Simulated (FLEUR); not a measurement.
# Collinear magnetic orders of Mn3Si with FLEUR

Aim: find out whether Mn3Si carries moments, and which collinear order costs least.

Method: LDA (VWN); all-electron FLAPW, Dirac cores, scalar-relativistic bands, in FLEUR MaX-R8.1.

## (1) Starting point

Symmetry: Fm-3m, No. 225, cubic system. Conventional cell: a = 5.722 Å, b = 5.722 Å, c = 5.722 Å, α = 90.00°, β = 90.00°, γ = 90.00°. Nearest to Mn lie 8 Mn at 2.48 Å and 6 Si at 2.86 Å. Nearest to Mn lie 4 Si at 2.48 Å and 4 Mn at 2.48 Å. Nearest to Si lie 14 Mn at 2.48 to 2.86 Å. Farther neighbours are not listed.

As a file:

```cif
data_structure
_symmetry_space_group_name_H-M 'P 1'
_symmetry_Int_Tables_number 1
_cell_length_a 4.0461
_cell_length_b 4.0461
_cell_length_c 4.0461
_cell_angle_alpha 60.000
_cell_angle_beta 60.000
_cell_angle_gamma 60.000
_cell_volume 46.84
loop_
_atom_site_label
_atom_site_type_symbol
_atom_site_fract_x
_atom_site_fract_y
_atom_site_fract_z
_atom_site_occupancy
Mn1 Mn 0.50000 0.50000 0.50000 1
Mn2 Mn 0.25000 0.25000 0.25000 1
Mn3 Mn 0.75000 0.75000 0.75000 1
Si4 Si 0.00000 0.00000 0.00000 1
```

## (2) Run 1 (ferro +++)

The parallel start is the test of whether parallel moments hold.

inpgen writes inp.xml from crystal.txt; cutoffs, mixing, functional, smearing and local orbitals are then set in the file. The k list default-1 (kpts.xml, not shown) is a Γ-centred 8×8×8 mesh; where the ranks do not divide the number of points, some are split in two of half the weight.

File inp.xml:

```
<?xml version="1.0" encoding="UTF-8" standalone="no"?>
<fleurInput fleurInputVersion="0.39">
   <comment>
      Mn3Si
   </comment>
   <calculationSetup>
      <cutoffs Kmax="3.6" Gmax="10.8" GmaxXC="10.8" numbands="0"/>
      <scfLoop itmax="90" minDistance="0.00002" maxIterBroyd="15" imix="Anderson" alpha="0.05" precondParam="0.0" spinf="2.0" sdNocoIR="T"/>
      <coreElectrons ctail="T" frcor="F" kcrel="0" coretail_lmax="0"/>
      <xcFunctional name="vwn" relativisticCorrections="F"/>
      <magnetism jspins="2"/>
      <soc l_soc="F" theta="0.0" phi="0.0" spav="F"/>
      <expertModes spex="0" secvar="F"/>
      <geometryOptimization l_f="F" forcealpha="1.0" forcemix="BFGS" epsdisp="0.00001" epsforce="0.00001"/>
      <ldaU l_linMix="F" mixParam="0.05" spinf="1.0"/>
   </calculationSetup>
   <cell>
      <bzIntegration valenceElectrons="49.0" mode="hist" fermiSmearingEnergy="0.00183747">
         <kPointListSelection listName="default-1"/>
         <xi:include xmlns:xi="http://www.w3.org/2001/XInclude" href="kpts.xml"> </xi:include>
      </bzIntegration>
      <xi:include xmlns:xi="http://www.w3.org/2001/XInclude" href="sym.xml"> </xi:include>
      <bulkLattice scale="1.0">
         <bravaisMatrix>
            <row-1>    0.0000000000000000     5.4065064424806000     5.4065064424806000</row-1>
            <row-2>    5.4065064424806000     0.0000000000000000     5.4065064424806000</row-2>
            <row-3>    5.4065064424806000     5.4065064424806000     0.0000000000000000</row-3>
         </bravaisMatrix>
      </bulkLattice>
   </cell>
   <atomSpecies>
      <species name="Manganese 3.500" element="Mn" atomicNumber="25">
         <mtSphere radius="2.28" gridPoints="753" logIncrement="0.016"/>
         <atomicCutoffs lmax="8" lnonsphr="6"/>
         <electronConfig flipSpins="F">
            <coreConfig>(1s1/2) (2s1/2) (2p1/2) (2p3/2)</coreConfig>
            <valenceConfig>(3s1/2) (3p1/2) (3p3/2) (4s1/2) (3d3/2) (3d5/2)</valenceConfig>
            <stateOccupation state="(3d3/2)" spinUp="1.25" spinDown="0.75"/>
            <stateOccupation state="(3d5/2)" spinUp="3.0" spinDown="0.0"/>
         </electronConfig>
         <energyParameters s="4" p="4" d="3" f="4"/>
         <lo type="SCLO" l="0" n="3" eDeriv="0"/>
         <lo type="SCLO" l="1" n="3" eDeriv="0"/>
      </species>
      <species name="Silicon (Si)" element="Si" atomicNumber="14">
         <mtSphere radius="2.28" gridPoints="753" logIncrement="0.015"/>
         <atomicCutoffs lmax="8" lnonsphr="6"/>
         <electronConfig flipSpins="F">
            <coreConfig>(1s1/2) (2s1/2) (2p1/2) (2p3/2)</coreConfig>
            <valenceConfig>(3s1/2) (3p1/2) (3p3/2)</valenceConfig>
            <stateOccupation state="(3p1/2)" spinUp="0.333333" spinDown="0.333333"/>
            <stateOccupation state="(3p3/2)" spinUp="0.666667" spinDown="0.666667"/>
         </electronConfig>
         <energyParameters s="3" p="3" d="3" f="4"/>
      </species>
   </atomSpecies>
   <atomGroups>
      <atomGroup species="Manganese 3.500">
         <relPos label="                   1">1.000/2.000 1.000/2.000 1.000/2.000</relPos>
         <force calculate="T" relaxXYZ="TTT"/>
      </atomGroup>
      <atomGroup species="Manganese 3.500">
         <relPos label="                   2">1.000/4.000 1.000/4.000 1.000/4.000</relPos>
         <relPos label="                   3">-1.000/4.000 -1.000/4.000 -1.000/4.000</relPos>
         <force calculate="T" relaxXYZ="TTT"/>
      </atomGroup>
      <atomGroup species="Silicon (Si)">
         <relPos label="                   4">.0000000000 .0000000000 .0000000000</relPos>
         <force calculate="T" relaxXYZ="TTT"/>
      </atomGroup>
   </atomGroups>
   <output dos="F" band="F" slice="F">
      <bandDOS minEnergy="-.5*Htr" maxEnergy="0.5*Htr" sigma="0.015" storeEVData="T"/>
      <plotting iplot="0" polar="F">
         <plot TwoD="T" vec1="  1.0  0.0  0.0" vec2="  0.0  1.0  0.0" vec3="  0.0  0.0  1.0" zero="  0.0  0.0  0.0" file="plot"/>
      </plotting>
      <moessbauerParams electricFieldGradient="F" isomerShift="F" coreHyperfine="F" valenceHyperfine="F"/>
   </output>
</fleurInput>
```

File crystal.txt:

```
Mn3Si
&input film=F cartesian=F /
0.00000000000  2.86100000000  2.86100000000
2.86100000000  0.00000000000  2.86100000000
2.86100000000  2.86100000000  0.00000000000
1.8897261246
1.0 1.0 1.0

4
25 0.50000000000  0.50000000000  0.50000000000 : 3.500
25 0.25000000000  0.25000000000  0.25000000000 : 3.500
25 0.75000000000  0.75000000000  0.75000000000 : 3.500
14 0.00000000000  0.00000000000  0.00000000000

&kpt div1=8 div2=8 div3=8 gamma=T /
```

On the command line:

```bash
$ OMP_NUM_THREADS=1 inpgen -f crystal.txt > inpgen.log  # inp.xml is then edited as shown
$ OMP_NUM_THREADS=1 mpirun -n 4 fleur_MPI > fleur.log
```

What it wrote:

```text
Welcome to FLEUR        (www.flapw.de)
      MaX-Release 8.1          (www.max-centre.eu)

 ========== k-point set info ==========
 Selected k-point list: default-1
 k-point list type: mesh
 0 x 0 x 0
 Number of k points: 32

 ------------Calculation Setup---------------------------
 Number of MPI-tasks      :            4
 Number of PE/node        :            4
 Number of OMP-threads    :            1
 k-points in parallel     :            4
 pe's per k-point         :            1
 No of k-point loops      :            8
 Eigenvalue solver        :       lapack
 Number of basis functions:          286
 Approximate size of matrices (H+S) per k-point:         0.001 GB
 --------------------------------------------------------
 Iteration:     1   Distance:      26.41489719 me/bohr^3
 Iteration:     2   Distance:      25.62489187 me/bohr^3
 Iteration:     3   Distance:      23.98171356 me/bohr^3
 Iteration:     4   Distance:      10.13392285 me/bohr^3
 Iteration:     5   Distance:      10.16499732 me/bohr^3
 Iteration:     6   Distance:      10.91240217 me/bohr^3
 Iteration:     7   Distance:      17.38330351 me/bohr^3
 Iteration:     8   Distance:      17.25810477 me/bohr^3
 Iteration:     9   Distance:      14.34474586 me/bohr^3
 Iteration:    10   Distance:      18.10998154 me/bohr^3
[... 43 iterations left out ...]
 Iteration:    54   Distance:       0.00345364 me/bohr^3
 Iteration:    55   Distance:       0.00142800 me/bohr^3
 Iteration:    56   Distance:       0.00055313 me/bohr^3
 Iteration:    57   Distance:       0.00014144 me/bohr^3
 Iteration:    58   Distance:       0.00011250 me/bohr^3
 Iteration:    59   Distance:       0.00011079 me/bohr^3
 Iteration:    60   Distance:       0.00008139 me/bohr^3
 Iteration:    61   Distance:       0.00003319 me/bohr^3
 Iteration:    62   Distance:       0.00002265 me/bohr^3
 Iteration:    63   Distance:       0.00000752 me/bohr^3

 ********************************************************************
 Run finished successfully
 Stop message:
   all done
 ********************************************************************

--- out.xml (last complete iteration) ---
<iteration numberForCurrentRun="   63" overallNumber="   63">
         [... left out ...]
         <bandgap value="0.0144528846" units="eV"/>
         <sumValenceSingleParticleEnergies value="-32.0886225520" units="Htr"/>
         <FermiEnergy value="0.3914696414" units="Htr"/>
         <valenceDensity>
            <mtCharges spin="1">
               <mtCharge atomType="1" total="8.1111044" s="1.1865205" p="3.1826178" d="3.7227805" f="0.0162102"/>
               <mtCharge atomType="2" total="6.5655332" s="1.1540475" p="3.1709346" d="2.2250428" f="0.0122068"/>
               <mtCharge atomType="3" total="1.3099571" s="0.4982874" p="0.6807308" d="0.1130062" f="0.0142272"/>
            </mtCharges>
            <mtCharges spin="2">
               <mtCharge atomType="1" total="5.6694271" s="1.1643813" p="3.1643795" d="1.3199976" f="0.0168687"/>
               <mtCharge atomType="2" total="7.3015537" s="1.1594913" p="3.1806907" d="2.9502486" f="0.0091466"/>
               <mtCharge atomType="3" total="1.2748485" s="0.4750253" p="0.6556366" d="0.1243185" f="0.0158505"/>
            </mtCharges>
            <spinDependentCharge spin="1" total="25.0186006" interstitial="2.4664728" mtSpheres="22.5521279"/>
            <spinDependentCharge spin="2" total="23.9813994" interstitial="2.4340163" mtSpheres="21.5473830"/>
            <totalCharge value="49.0000000000"/>
         </valenceDensity>
         [... left out ...]
         <allElectronCharges>
            <spinDependentCharge spin="1" total="45.0186006" interstitial="2.4669064" mtSpheres="42.5516943"/>
            <spinDependentCharge spin="2" total="43.9813994" interstitial="2.4344494" mtSpheres="41.5469499"/>
            <totalCharge value="88.9999999887"/>
         </allElectronCharges>
         <magneticMomentsInMTSpheres units="muBohr">
            <globalMagMoment atomType="1" vec="0.00000   0.00000   2.44168"/>
            <localMagMoment atomType="1" vec="0.00000   0.00000   2.44168"/>
            <globalMagMoment atomType="2" vec="0.00000   0.00000  -0.73602"/>
            <localMagMoment atomType="2" vec="0.00000   0.00000  -0.73602"/>
            <globalMagMoment atomType="3" vec="0.00000   0.00000   0.03511"/>
            <localMagMoment atomType="3" vec="0.00000   0.00000   0.03511"/>
         </magneticMomentsInMTSpheres>
         <moessbauerParams unitsHFF="kG" unitsIS="e/bohr^3" unitsEFG="Htr/bohr^2">
         </moessbauerParams>
         <totalEnergy value="    -3758.7419765123" units="Htr">
            <sumOfEigenvalues value="    -2162.8853378719">
               <coreElectrons value="-2130.7967153199"/>
               <valenceElectrons value="-32.0886225520"/>
            </sumOfEigenvalues>
            <densityCoulombPotentialIntegral value="-5738.1685854127"/>
            <densityEffectivePotentialIntegral value="-5963.6065353057"/>
            <chargeDenXCDenIntegral value="-170.3740192982"/>
            <FockExchangeEnergyValence value="0.0000000000"/>
            <FockExchangeEnergyCore value="0.0000000000"/>
            <atomTypeDependentContributions atomType="1">
               <electronNucleiInteractionDifferentMTs value="1379.1662524625"/>
               <MadelungTerm value="-11.0027032464"/>
            </atomTypeDependentContributions>
            <atomTypeDependentContributions atomType="2">
               <electronNucleiInteractionDifferentMTs value="2759.2667487302"/>
               <MadelungTerm value="-21.1033179428"/>
            </atomTypeDependentContributions>
            <atomTypeDependentContributions atomType="3">
               <electronNucleiInteractionDifferentMTs value="342.8309459731"/>
               <MadelungTerm value="-6.6348935866"/>
            </atomTypeDependentContributions>
            <tkbTimesEntropy value="0.0010778186"/>
            <freeEnergy value="-3758.7430543309"/>
            <extrapolationTo0K value="-3758.7425154216"/>
         </totalEnergy>
         <densityConvergence units="me/bohr^3">
            <chargeDensity spin="1" distance="0.0000051346"/>
            <chargeDensity spin="2" distance="0.0000049853"/>
            <overallChargeDensity distance="0.0000075180"/>
            <spinDensity distance="0.0000067760"/>
         </densityConvergence>
      </iteration>
```

Run time: 30 s. Hardware: 4 MPI ranks of Intel Xeon 6975P-C (Granite Rapids), shared host; peak memory 0.24 GiB.

Spin moment in the muffin-tin sphere by atom:

| atom | spin moment in the muffin-tin sphere (μB) |
| --- | --- |
| Mn1 | 2.44 |
| Mn2 | -0.74 |
| Mn3 | -0.74 |
| Si4 | 0.04 |

This step gave:

```yaml
free_energy: -102280.6091 eV
program_s_band_gap_on_this_mesh_in_a_metal_only_a_level_spacing: 0.01445 eV
magnetization: 1.037 μB
final_state: ferrimagnetic
```

The typed pattern was not kept: a seeded moment turned or collapsed.

After 63 cycles the largest moment stands at 2.44 μB.

## (3) Start 2: antiferro q=(0,1/2,1/2) +-+-+-

Another pattern of signs weighs the neighbour shells otherwise.

This order needs a doubled cell of 8 atoms. The mesh is halved along the doubled vector, so that both cells sample the same points. The k list default-1 (kpts.xml, not shown) is a Γ-centred 8×4×8 mesh.

Changes to inp.xml since step 2:

```diff
@@ -17,3 +17,3 @@
    <cell>
-      <bzIntegration valenceElectrons="49.0" mode="hist" fermiSmearingEnergy="0.00183747">
+      <bzIntegration valenceElectrons="98.0" mode="hist" fermiSmearingEnergy="0.00183747">
          <kPointListSelection listName="default-1"/>
@@ -25,4 +25,4 @@
             <row-1>    0.0000000000000000     5.4065064424806000     5.4065064424806000</row-1>
-            <row-2>    5.4065064424806000     0.0000000000000000     5.4065064424806000</row-2>
-            <row-3>    5.4065064424806000     5.4065064424806000     0.0000000000000000</row-3>
+            <row-2>   10.8130128849611999     0.0000000000000000    10.8130128849611999</row-2>
+            <row-3>   10.8130128849611999     5.4065064424806000     5.4065064424806000</row-3>
          </bravaisMatrix>
@@ -39,2 +39,15 @@
             <stateOccupation state="(3d5/2)" spinUp="3.0" spinDown="0.0"/>
+         </electronConfig>
+         <energyParameters s="4" p="4" d="3" f="4"/>
+         <lo type="SCLO" l="0" n="3" eDeriv="0"/>
+         <lo type="SCLO" l="1" n="3" eDeriv="0"/>
+      </species>
+      <species name="Manganese -3.500" element="Mn" atomicNumber="25">
+         <mtSphere radius="2.28" gridPoints="753" logIncrement="0.016"/>
+         <atomicCutoffs lmax="8" lnonsphr="6"/>
+         <electronConfig flipSpins="F">
+            <coreConfig>(1s1/2) (2s1/2) (2p1/2) (2p3/2)</coreConfig>
+            <valenceConfig>(3s1/2) (3p1/2) (3p3/2) (4s1/2) (3d3/2) (3d5/2)</valenceConfig>
+            <stateOccupation state="(3d3/2)" spinUp="0.75" spinDown="1.25"/>
+            <stateOccupation state="(3d5/2)" spinUp="0.0" spinDown="3.0"/>
          </electronConfig>
@@ -58,3 +71,7 @@
       <atomGroup species="Manganese 3.500">
-         <relPos label="                   1">1.000/2.000 1.000/2.000 1.000/2.000</relPos>
+         <relPos label="                   1">1.000/2.000 .0000000000 1.000/2.000</relPos>
+         <force calculate="T" relaxXYZ="TTT"/>
+      </atomGroup>
+      <atomGroup species="Manganese -3.500">
+         <relPos label="                   2">1.000/2.000 1.000/2.000 1.000/2.000</relPos>
          <force calculate="T" relaxXYZ="TTT"/>
@@ -62,4 +79,9 @@
       <atomGroup species="Manganese 3.500">
-         <relPos label="                   2">1.000/4.000 1.000/4.000 1.000/4.000</relPos>
-         <relPos label="                   3">-1.000/4.000 -1.000/4.000 -1.000/4.000</relPos>
+         <relPos label="                   3">1.000/4.000 .0000000000 1.000/4.000</relPos>
+         <relPos label="                   5">-1.000/4.000 .0000000000 -1.000/4.000</relPos>
+         <force calculate="T" relaxXYZ="TTT"/>
+      </atomGroup>
+      <atomGroup species="Manganese -3.500">
+         <relPos label="                   4">1.000/4.000 1.000/2.000 1.000/4.000</relPos>
+         <relPos label="                   6">-1.000/4.000 1.000/2.000 -1.000/4.000</relPos>
          <force calculate="T" relaxXYZ="TTT"/>
@@ -67,3 +89,7 @@
       <atomGroup species="Silicon (Si)">
-         <relPos label="                   4">.0000000000 .0000000000 .0000000000</relPos>
+         <relPos label="                   7">.0000000000 .0000000000 .0000000000</relPos>
+         <force calculate="T" relaxXYZ="TTT"/>
+      </atomGroup>
+      <atomGroup species="Silicon (Si)">
+         <relPos label="                   8">.0000000000 1.000/2.000 .0000000000</relPos>
          <force calculate="T" relaxXYZ="TTT"/>
```

File crystal.txt:

```
Mn3Si
&input film=F cartesian=F /
0.00000000000  2.86100000000  2.86100000000
5.72200000000  0.00000000000  5.72200000000
5.72200000000  2.86100000000  2.86100000000
1.8897261246
1.0 1.0 1.0

8
25 0.50000000000  0.00000000000  0.50000000000 : 3.500
25 0.50000000000  0.50000000000  0.50000000000 : -3.500
25 0.25000000000  0.00000000000  0.25000000000 : 3.500
25 0.25000000000  0.50000000000  0.25000000000 : -3.500
25 0.75000000000  0.00000000000  0.75000000000 : 3.500
25 0.75000000000  0.50000000000  0.75000000000 : -3.500
14 0.00000000000  0.00000000000  0.00000000000
14 0.00000000000  0.50000000000  0.00000000000

&kpt div1=8 div2=4 div3=8 gamma=T /
```

What it wrote:

```text
[banner, memory and clock lines left out]
Welcome to FLEUR        (www.flapw.de)
      MaX-Release 8.1          (www.max-centre.eu)

 ========== k-point set info ==========
 Selected k-point list: default-1
 k-point list type: mesh
 8 x 4 x 8
 Number of k points: 132

 [... set-up left out ...]
 Iteration:     1   Distance:      26.74162360 me/bohr^3
 Iteration:     2   Distance:      25.54885636 me/bohr^3
 Iteration:     3   Distance:      14.93310619 me/bohr^3
 Iteration:     4   Distance:      11.32152425 me/bohr^3
 Iteration:     5   Distance:      11.63762408 me/bohr^3
 Iteration:     6   Distance:      25.81664456 me/bohr^3
 Iteration:     7   Distance:      25.80446687 me/bohr^3
 Iteration:     8   Distance:      15.19906054 me/bohr^3
[... lines left out ...]
[... 22 iterations left out ...]
[... lines left out ...]
 Iteration:    37   Distance:       0.00487652 me/bohr^3
 Iteration:    38   Distance:       0.00361715 me/bohr^3
 Iteration:    39   Distance:       0.00279139 me/bohr^3
 Iteration:    40   Distance:       0.00192330 me/bohr^3
 Iteration:    41   Distance:       0.00172087 me/bohr^3
 Iteration:    42   Distance:       0.00073653 me/bohr^3

--- out.xml (last complete iteration) ---
<iteration numberForCurrentRun="   42" overallNumber="   42">
         [... left out ...]
         <bandgap value="0.0000000000" units="eV"/>
         <sumValenceSingleParticleEnergies value="-64.2472649839" units="Htr"/>
         <FermiEnergy value="0.3863243311" units="Htr"/>
         [... left out ...]
         <magneticMomentsInMTSpheres units="muBohr">
            <globalMagMoment atomType="1" vec="0.00000   0.00000   2.13843"/>
            <globalMagMoment atomType="2" vec="0.00000   0.00000  -2.13843"/>
            <globalMagMoment atomType="3" vec="0.00000   0.00000   0.00005"/>
            <globalMagMoment atomType="4" vec="0.00000   0.00000  -0.00005"/>
            <globalMagMoment atomType="5" vec="0.00000   0.00000  -0.00277"/>
            <globalMagMoment atomType="6" vec="0.00000   0.00000   0.00277"/>
         </magneticMomentsInMTSpheres>
         [... left out ...]
         <totalEnergy value="    -7517.4817037341" units="Htr">
            <sumOfEigenvalues value="    -4326.0352570055">
               <coreElectrons value="-4261.7879920216"/>
               <valenceElectrons value="-64.2472649839"/>
            </sumOfEigenvalues>
         [... left out ...]
            <freeEnergy value="-7517.4847791391"/>
            <extrapolationTo0K value="-7517.4832414366"/>
         </totalEnergy>
         <densityConvergence units="me/bohr^3">
            <chargeDensity spin="1" distance="0.0004370699"/>
            <chargeDensity spin="2" distance="0.0004390782"/>
            <overallChargeDensity distance="0.0007365259"/>
            <spinDensity distance="0.0004745199"/>
         </densityConvergence>
      </iteration>
```

The job ended after 7.3 min (4 MPI ranks; peak memory 0.87 GiB).

The run was cut off at its time limit.

After 42 cycles the density distance stands at 7.4e-4 me/bohr³, still falling.

[end of part 1 of 3]

[Logs and program files are shortened in this print: banners, set-up blocks, solver, clock and traceback lines can be left out without a mark of their own.]

[Logs are printed without paths, hosts, clocks, repeated set-up lines and the standing remarks that a program may print on its own settings, such as how far it seeks lower states.]

[Hosts, paths, dates, database ids (printed as entryN), source tags and the programs' standing remarks are cut or masked in the printed files.]

[Where a cell is said to come from a database of computed structures, the database is the Materials Project.]
